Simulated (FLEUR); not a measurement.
# FeNi3 (Awaruite): energy against a fixed spin moment

Wanted: E(M) for FeNi3 (Awaruite), with its minima.

Program: FLEUR MaX-R8.1. Level of theory: PBE; all-electron FLAPW, Dirac cores, scalar-relativistic bands. Results are calculated unless marked as measured.

### 1. The starting structure

Symmetry: Pm-3m, No. 221, cubic system. The conventional cell has a = 3.545 Å, b = 3.545 Å, c = 3.545 Å, α = 90.00°, β = 90.00°, γ = 90.00°. Nearest to Fe lie 12 Ni at 2.51 Å. Ni has 4 Fe at 2.51 Å and 8 Ni at 2.51 Å nearest. Farther neighbours are not listed.

Coordinates:

```
Fe Ni
1.0
     3.54500    0.00000    0.00000
     0.00000    3.54500    0.00000
     0.00000    0.00000    3.54500
Fe Ni
1 3
Direct
  0.00000 0.00000 0.00000
  0.00000 0.50000 0.50000
  0.50000 0.00000 0.50000
  0.50000 0.50000 0.00000
```

### 2. Unconstrained state

The free run tells which range of moments is worth scanning.

inpgen writes inp.xml from crystal.txt; cutoffs, mixing, functional, smearing and local orbitals are then set in the file. The k list default-1 (kpts.xml, not shown) is a Γ-centred 10×10×10 mesh; where the ranks do not divide the number of points, some are split in two of half the weight.

File inp.xml:

```
<?xml version="1.0" encoding="UTF-8" standalone="no"?>
<fleurInput fleurInputVersion="0.39">
   <comment>
      FeNi3
   </comment>
   <calculationSetup>
      <cutoffs Kmax="3.6" Gmax="10.8" GmaxXC="10.8" numbands="0"/>
      <scfLoop itmax="120" minDistance="0.00002" maxIterBroyd="15" imix="Anderson" alpha="0.05" precondParam="0.0" spinf="2.0" sdNocoIR="T"/>
      <coreElectrons ctail="T" frcor="F" kcrel="0" coretail_lmax="0"/>
      <xcFunctional name="pbe" relativisticCorrections="F"/>
      <magnetism jspins="2"/>
      <soc l_soc="F" theta="0.0" phi="0.0" spav="F"/>
      <expertModes spex="0" secvar="F"/>
      <geometryOptimization l_f="F" forcealpha="1.0" forcemix="BFGS" epsdisp="0.00001" epsforce="0.00001"/>
      <ldaU l_linMix="F" mixParam="0.05" spinf="1.0"/>
   </calculationSetup>
   <cell>
      <bzIntegration valenceElectrons="70.0" mode="hist" fermiSmearingEnergy="0.00183747">
         <kPointListSelection listName="default-1"/>
         <xi:include xmlns:xi="http://www.w3.org/2001/XInclude" href="kpts.xml"> </xi:include>
      </bzIntegration>
      <xi:include xmlns:xi="http://www.w3.org/2001/XInclude" href="sym.xml"> </xi:include>
      <bulkLattice scale="1.0">
         <bravaisMatrix>
            <row-1>    6.6990791117069994     0.0000000000000000     0.0000000000000000</row-1>
            <row-2>    0.0000000000000000     6.6990791117069994     0.0000000000000000</row-2>
            <row-3>    0.0000000000000000     0.0000000000000000     6.6990791117069994</row-3>
         </bravaisMatrix>
      </bulkLattice>
   </cell>
   <atomSpecies>
      <species name="Iron (Fe) 2.800" element="Fe" atomicNumber="26">
         <mtSphere radius="2.31" gridPoints="763" logIncrement="0.016"/>
         <atomicCutoffs lmax="8" lnonsphr="6"/>
         <electronConfig flipSpins="F">
            <coreConfig>(1s1/2) (2s1/2) (2p1/2) (2p3/2)</coreConfig>
            <valenceConfig>(3s1/2) (3p1/2) (3p3/2) (4s1/2) (3d3/2) (3d5/2)</valenceConfig>
            <stateOccupation state="(3d3/2)" spinUp="1.4" spinDown="1.0"/>
            <stateOccupation state="(3d5/2)" spinUp="3.0" spinDown="0.6"/>
         </electronConfig>
         <energyParameters s="4" p="4" d="3" f="4"/>
         <lo type="SCLO" l="0" n="3" eDeriv="0"/>
         <lo type="SCLO" l="1" n="3" eDeriv="0"/>
      </species>
      <species name="Nickel (Ni1.001" element="Ni" atomicNumber="28">
         <mtSphere radius="2.31" gridPoints="763" logIncrement="0.016"/>
         <atomicCutoffs lmax="8" lnonsphr="6"/>
         <electronConfig flipSpins="F">
            <coreConfig>(1s1/2) (2s1/2) (2p1/2) (2p3/2)</coreConfig>
            <valenceConfig>(3s1/2) (3p1/2) (3p3/2) (4s1/2) (3d3/2) (3d5/2)</valenceConfig>
            <stateOccupation state="(3d3/2)" spinUp="1.6" spinDown="1.6"/>
            <stateOccupation state="(3d5/2)" spinUp="2.9005" spinDown="1.8995"/>
         </electronConfig>
         <energyParameters s="4" p="4" d="3" f="4"/>
         <lo type="SCLO" l="0" n="3" eDeriv="0"/>
         <lo type="SCLO" l="1" n="3" eDeriv="0"/>
      </species>
   </atomSpecies>
   <atomGroups>
      <atomGroup species="Iron (Fe) 2.800">
         <relPos label="                   1">.0000000000 .0000000000 .0000000000</relPos>
         <force calculate="T" relaxXYZ="TTT"/>
      </atomGroup>
      <atomGroup species="Nickel (Ni1.001">
         <relPos label="                   2">.0000000000 1.000/2.000 1.000/2.000</relPos>
         <relPos label="                   3">1.000/2.000 .0000000000 1.000/2.000</relPos>
         <relPos label="                   4">1.000/2.000 1.000/2.000 .0000000000</relPos>
         <force calculate="T" relaxXYZ="TTT"/>
      </atomGroup>
   </atomGroups>
   <output dos="F" band="F" slice="F">
      <bandDOS minEnergy="-.5*Htr" maxEnergy="0.5*Htr" sigma="0.015" storeEVData="T"/>
      <plotting iplot="0" polar="F">
         <plot TwoD="T" vec1="  1.0  0.0  0.0" vec2="  0.0  1.0  0.0" vec3="  0.0  0.0  1.0" zero="  0.0  0.0  0.0" file="plot"/>
      </plotting>
      <moessbauerParams electricFieldGradient="F" isomerShift="F" coreHyperfine="F" valenceHyperfine="F"/>
   </output>
</fleurInput>
```

File crystal.txt:

```
FeNi3
&input film=F cartesian=F /
3.54500000000  0.00000000000  0.00000000000
0.00000000000  3.54500000000  0.00000000000
0.00000000000  0.00000000000  3.54500000000
1.8897261246
1.0 1.0 1.0

4
26 0.00000000000  0.00000000000  0.00000000000 : 2.800
28 0.00000000000  0.50000000000  0.50000000000 : 1.001
28 0.50000000000  0.00000000000  0.50000000000 : 1.001
28 0.50000000000  0.50000000000  0.00000000000 : 1.001

&kpt div1=10 div2=10 div3=10 gamma=T /
```

Command:

```
OMP_NUM_THREADS=1 inpgen -f crystal.txt > inpgen.log  # inp.xml is then edited as shown
OMP_NUM_THREADS=1 mpirun -n 4 fleur_MPI > fleur.log
```

What it wrote:

```text
Welcome to FLEUR        (www.flapw.de)
      MaX-Release 8.1          (www.max-centre.eu)

 ========== k-point set info ==========
 Selected k-point list: default-1
 k-point list type: mesh
 10 x 10 x 10
 Number of k points: 56

 ------------Calculation Setup---------------------------
 Number of MPI-tasks      :            4
 Number of PE/node        :            4
 Number of OMP-threads    :            1
 k-points in parallel     :            4
 pe's per k-point         :            1
 No of k-point loops      :           14
 Eigenvalue solver        :       lapack
 Number of basis functions:          275
 Approximate size of matrices (H+S) per k-point:         0.001 GB
 --------------------------------------------------------
 Iteration:     1   Distance:      22.44128521 me/bohr^3
 Iteration:     2   Distance:      10.59555147 me/bohr^3
 Iteration:     3   Distance:       7.57167644 me/bohr^3
 Iteration:     4   Distance:       9.51439123 me/bohr^3
 Iteration:     5   Distance:       5.27241635 me/bohr^3
 Iteration:     6   Distance:       1.17259700 me/bohr^3
 Iteration:     7   Distance:       2.19048721 me/bohr^3
 Iteration:     8   Distance:       1.51992907 me/bohr^3
 Iteration:     9   Distance:       1.07113616 me/bohr^3
 Iteration:    10   Distance:       0.21665773 me/bohr^3
 Iteration:    11   Distance:       0.26983908 me/bohr^3
 Iteration:    12   Distance:       0.05193766 me/bohr^3
 Iteration:    13   Distance:       0.03777958 me/bohr^3
 Iteration:    14   Distance:       0.01448787 me/bohr^3
 Iteration:    15   Distance:       0.01071081 me/bohr^3
 Iteration:    16   Distance:       0.00457654 me/bohr^3
 Iteration:    17   Distance:       0.00424831 me/bohr^3
 Iteration:    18   Distance:       0.00095127 me/bohr^3
 Iteration:    19   Distance:       0.00021775 me/bohr^3
 Iteration:    20   Distance:       0.00018469 me/bohr^3
 Iteration:    21   Distance:       0.00007943 me/bohr^3
 Iteration:    22   Distance:       0.00003482 me/bohr^3
 Iteration:    23   Distance:       0.00002212 me/bohr^3
 Iteration:    24   Distance:       0.00000912 me/bohr^3

 ********************************************************************
 Run finished successfully
 Stop message:
   all done
 ********************************************************************

--- out.xml (last complete iteration) ---
<iteration numberForCurrentRun="   24" overallNumber="   24">
         <energyParameters units="Htr">
            <atomicEP atomType="1" spin="1" branch="4s" branchLowest="-2.94" branchHighest="1.79" value="0.1696570221"/>
            <atomicEP atomType="1" spin="1" branch="4p" branchLowest="-1.68" branchHighest="2.36" value="0.3031503386"/>
            <atomicEP atomType="1" spin="1" branch="3d" branchLowest="-9.99" branchHighest="0.34" value="0.2196667075"/>
            <atomicEP atomType="1" spin="1" branch="4f" branchLowest="-9.99" branchHighest="3.43" value="0.6169245816"/>
            <loAtomicEP atomType="1" spin="1" branch="3s" branchLowest="-29.57" branchHighest="-2.94" value="-2.9425049084"/>
            <loAtomicEP atomType="1" spin="1" branch="3p" branchLowest="-25.11" branchHighest="-1.68" value="-1.6944805130"/>
            <atomicEP atomType="2" spin="1" branch="4s" branchLowest="-3.47" branchHighest="1.62" value="0.1930376874"/>
            <atomicEP atomType="2" spin="1" branch="4p" branchLowest="-2.01" branchHighest="2.22" value="0.3359464373"/>
            <atomicEP atomType="2" spin="1" branch="3d" branchLowest="-9.99" branchHighest="0.35" value="0.2526798535"/>
            <atomicEP atomType="2" spin="1" branch="4f" branchLowest="-9.99" branchHighest="3.59" value="0.6576712665"/>
            <loAtomicEP atomType="2" spin="1" branch="3s" branchLowest="-35.46" branchHighest="-3.47" value="-3.4780447977"/>
            <loAtomicEP atomType="2" spin="1" branch="3p" branchLowest="-30.42" branchHighest="-2.01" value="-2.0226511531"/>
            <atomicEP atomType="1" spin="2" branch="4s" branchLowest="-2.81" branchHighest="1.88" value="0.1787769592"/>
            <atomicEP atomType="1" spin="2" branch="4p" branchLowest="-1.55" branchHighest="2.45" value="0.3053801183"/>
            <atomicEP atomType="1" spin="2" branch="3d" branchLowest="-9.99" branchHighest="0.46" value="0.3096676158"/>
            <atomicEP atomType="1" spin="2" branch="4f" branchLowest="-9.99" branchHighest="3.52" value="0.6139259024"/>
            <loAtomicEP atomType="1" spin="2" branch="3s" branchLowest="-29.52" branchHighest="-2.81" value="-2.8189729254"/>
            <loAtomicEP atomType="1" spin="2" branch="3p" branchLowest="-25.07" branchHighest="-1.55" value="-1.5738780932"/>
            <atomicEP atomType="2" spin="2" branch="4s" branchLowest="-3.44" branchHighest="1.64" value="0.1795491290"/>
            <atomicEP atomType="2" spin="2" branch="4p" branchLowest="-1.98" branchHighest="2.23" value="0.3191954446"/>
            <atomicEP atomType="2" spin="2" branch="3d" branchLowest="-9.99" branchHighest="0.38" value="0.2742077600"/>
            <atomicEP atomType="2" spin="2" branch="4f" branchLowest="-9.99" branchHighest="3.60" value="0.6387504237"/>
            <loAtomicEP atomType="2" spin="2" branch="3s" branchLowest="-35.45" branchHighest="-3.44" value="-3.4458276096"/>
            <loAtomicEP atomType="2" spin="2" branch="3p" branchLowest="-30.40" branchHighest="-1.98" value="-1.9913707427"/>
         </energyParameters>
         <bandgap value="0.0000865238" units="eV"/>
         <sumValenceSingleParticleEnergies value="-63.2725142572" units="Htr"/>
         <FermiEnergy value="0.3358490001" units="Htr"/>
         <valenceDensity>
            <mtCharges spin="1">
               <mtCharge atomType="1" total="8.8878554" s="1.2077727" p="3.1925186" d="4.4675605" f="0.0151528"/>
               <mtCharge atomType="2" total="8.9324250" s="1.2245453" p="3.2020011" d="4.4862373" f="0.0146366"/>
            </mtCharges>
            <mtCharges spin="2">
               <mtCharge atomType="1" total="5.9500829" s="1.1926562" p="3.1897791" d="1.5463495" f="0.0163889"/>
               <mtCharge atomType="2" total="8.2750468" s="1.2376608" p="3.2393276" d="3.7804868" f="0.0133765"/>
            </mtCharges>
            <spinDependentCharge spin="1" total="37.3894167" interstitial="1.7042862" mtSpheres="35.6851305"/>
            <spinDependentCharge spin="2" total="32.6105833" interstitial="1.8353601" mtSpheres="30.7752232"/>
            <totalCharge value="70.0000000000"/>
         </valenceDensity>
         <coreStates atomType="     1" atomicNumber=" 26" spin="1" kinEnergy="    574.5828947366" eigValSum="   -361.4897810935" lostElectrons=" 0.000000">
            <state n="1" l="0" j="0.5" energy="-256.5807886538" weight="1.0000000000"/>
            <state n="2" l="0" j="0.5" energy="-29.5734509341" weight="1.0000000000"/>
            <state n="2" l="1" j="0.5" energy="-25.4172383028" weight="1.0000000000"/>
            <state n="2" l="1" j="1.5" energy="-24.9591516014" weight="2.0000000000"/>
         </coreStates>
         <coreStates atomType="     1" atomicNumber=" 26" spin="2" kinEnergy="    575.1402838059" eigValSum="   -361.3116753055" lostElectrons=" 0.000000">
            <state n="1" l="0" j="0.5" energy="-256.5810383731" weight="1.0000000000"/>
            <state n="2" l="0" j="0.5" energy="-29.5189446357" weight="1.0000000000"/>
            <state n="2" l="1" j="0.5" energy="-25.3767509992" weight="1.0000000000"/>
            <state n="2" l="1" j="1.5" energy="-24.9174706487" weight="2.0000000000"/>
         </coreStates>
         <coreStates atomType="     2" atomicNumber=" 28" spin="1" kinEnergy="    677.1698111748" eigValSum="   -427.8406879134" lostElectrons=" 0.000000">
            <state n="1" l="0" j="0.5" energy="-301.1100545511" weight="1.0000000000"/>
            <state n="2" l="0" j="0.5" energy="-35.4613813089" weight="1.0000000000"/>
            <state n="2" l="1" j="0.5" energy="-30.8513335248" weight="1.0000000000"/>
            <state n="2" l="1" j="1.5" energy="-30.2089592643" weight="2.0000000000"/>
         </coreStates>
         <coreStates atomType="     2" atomicNumber=" 28" spin="2" kinEnergy="    677.3300526062" eigValSum="   -427.7880912173" lostElectrons=" 0.000000">
            <state n="1" l="0" j="0.5" energy="-301.1102469302" weight="1.0000000000"/>
            <state n="2" l="0" j="0.5" energy="-35.4451080658" weight="1.0000000000"/>
            <state n="2" l="1" j="0.5" energy="-30.8394319735" weight="1.0000000000"/>
            <state n="2" l="1" j="1.5" energy="-30.1966521239" weight="2.0000000000"/>
         </coreStates>
         <allElectronCharges>
            <spinDependentCharge spin="1" total="57.3894167" interstitial="1.7042862" mtSpheres="55.6851305"/>
            <spinDependentCharge spin="2" total="52.6105833" interstitial="1.8353601" mtSpheres="50.7752232"/>
            <totalCharge value="110.0000000006"/>
         </allElectronCharges>
         <magneticMomentsInMTSpheres units="muBohr">
            <globalMagMoment atomType="1" vec="0.00000   0.00000   2.93777"/>
            <localMagMoment atomType="1" vec="0.00000   0.00000   2.93777"/>
            <globalMagMoment atomType="2" vec="0.00000   0.00000   0.65738"/>
            <localMagMoment atomType="2" vec="0.00000   0.00000   0.65738"/>
         </magneticMomentsInMTSpheres>
         <moessbauerParams unitsHFF="kG" unitsIS="e/bohr^3" unitsEFG="Htr/bohr^2">
         </moessbauerParams>
         <totalEnergy value="    -5835.3111029500" units="Htr">
            <sumOfEigenvalues value="    -3352.9603080482">
               <coreElectrons value="-3289.6877937911"/>
               <valenceElectrons value="-63.2725142572"/>
            </sumOfEigenvalues>
            <densityCoulombPotentialIntegral value="-8957.9906503843"/>
            <densityEffectivePotentialIntegral value="-9278.4904022504"/>
            <chargeDenXCDenIntegral value="-246.7565311553"/>
            <FockExchangeEnergyValence value="0.0000000000"/>
            <FockExchangeEnergyCore value="0.0000000000"/>
            <atomTypeDependentContributions atomType="1">
               <electronNucleiInteractionDifferentMTs value="1519.5942520300"/>
               <MadelungTerm value="-10.4096589435"/>
            </atomTypeDependentContributions>
            <atomTypeDependentContributions atomType="2">
               <electronNucleiInteractionDifferentMTs value="5476.8930988587"/>
               <MadelungTerm value="-28.1923309726"/>
            </atomTypeDependentContributions>
            <tkbTimesEntropy value="0.0009389206"/>
            <freeEnergy value="-5835.3120418706"/>
            <extrapolationTo0K value="-5835.3115724103"/>
         </totalEnergy>
         <densityConvergence units="me/bohr^3">
            <chargeDensity spin="1" distance="0.0000029020"/>
            <chargeDensity spin="2" distance="0.0000085414"/>
            <overallChargeDensity distance="0.0000091240"/>
            <spinDensity distance="0.0000089166"/>
         </densityConvergence>
      </iteration>
```

The job ended after 31 s (4 MPI ranks of Intel Xeon Platinum 8488C (Sapphire Rapids), shared host; peak memory 0.23 GiB).

Spin moment in the muffin-tin sphere by atom:

| atom | spin moment in the muffin-tin sphere (μB) |
| --- | --- |
| Fe1 | 2.94 |
| Ni2 | 0.66 |
| Ni3 | 0.66 |
| Ni4 | 0.66 |

This step gave:

```
free energy                                                       : -158786.9298 eV
program's band gap on this mesh (in a metal only a level spacing) : 8.65e-5 eV
magnetization                                                     : 4.779 μB
final state                                                       : ferromagnetic
```

After 24 cycles the largest moment stands at 2.94 μB.

(Continued in part 2 of 2.)

[Logs and program files are shortened in this print: banners, set-up blocks, solver, clock and traceback lines can be left out without a mark of their own.]

[Logs are printed without paths, hosts, clocks, repeated set-up lines and the standing remarks that a program may print on its own settings, such as how far it seeks lower states.]

[Hosts, paths, dates, database ids (printed as entryN), source tags and the programs' standing remarks are cut or masked in the printed files.]

[Where a cell is said to come from a database of computed structures, the database is the Materials Project.]
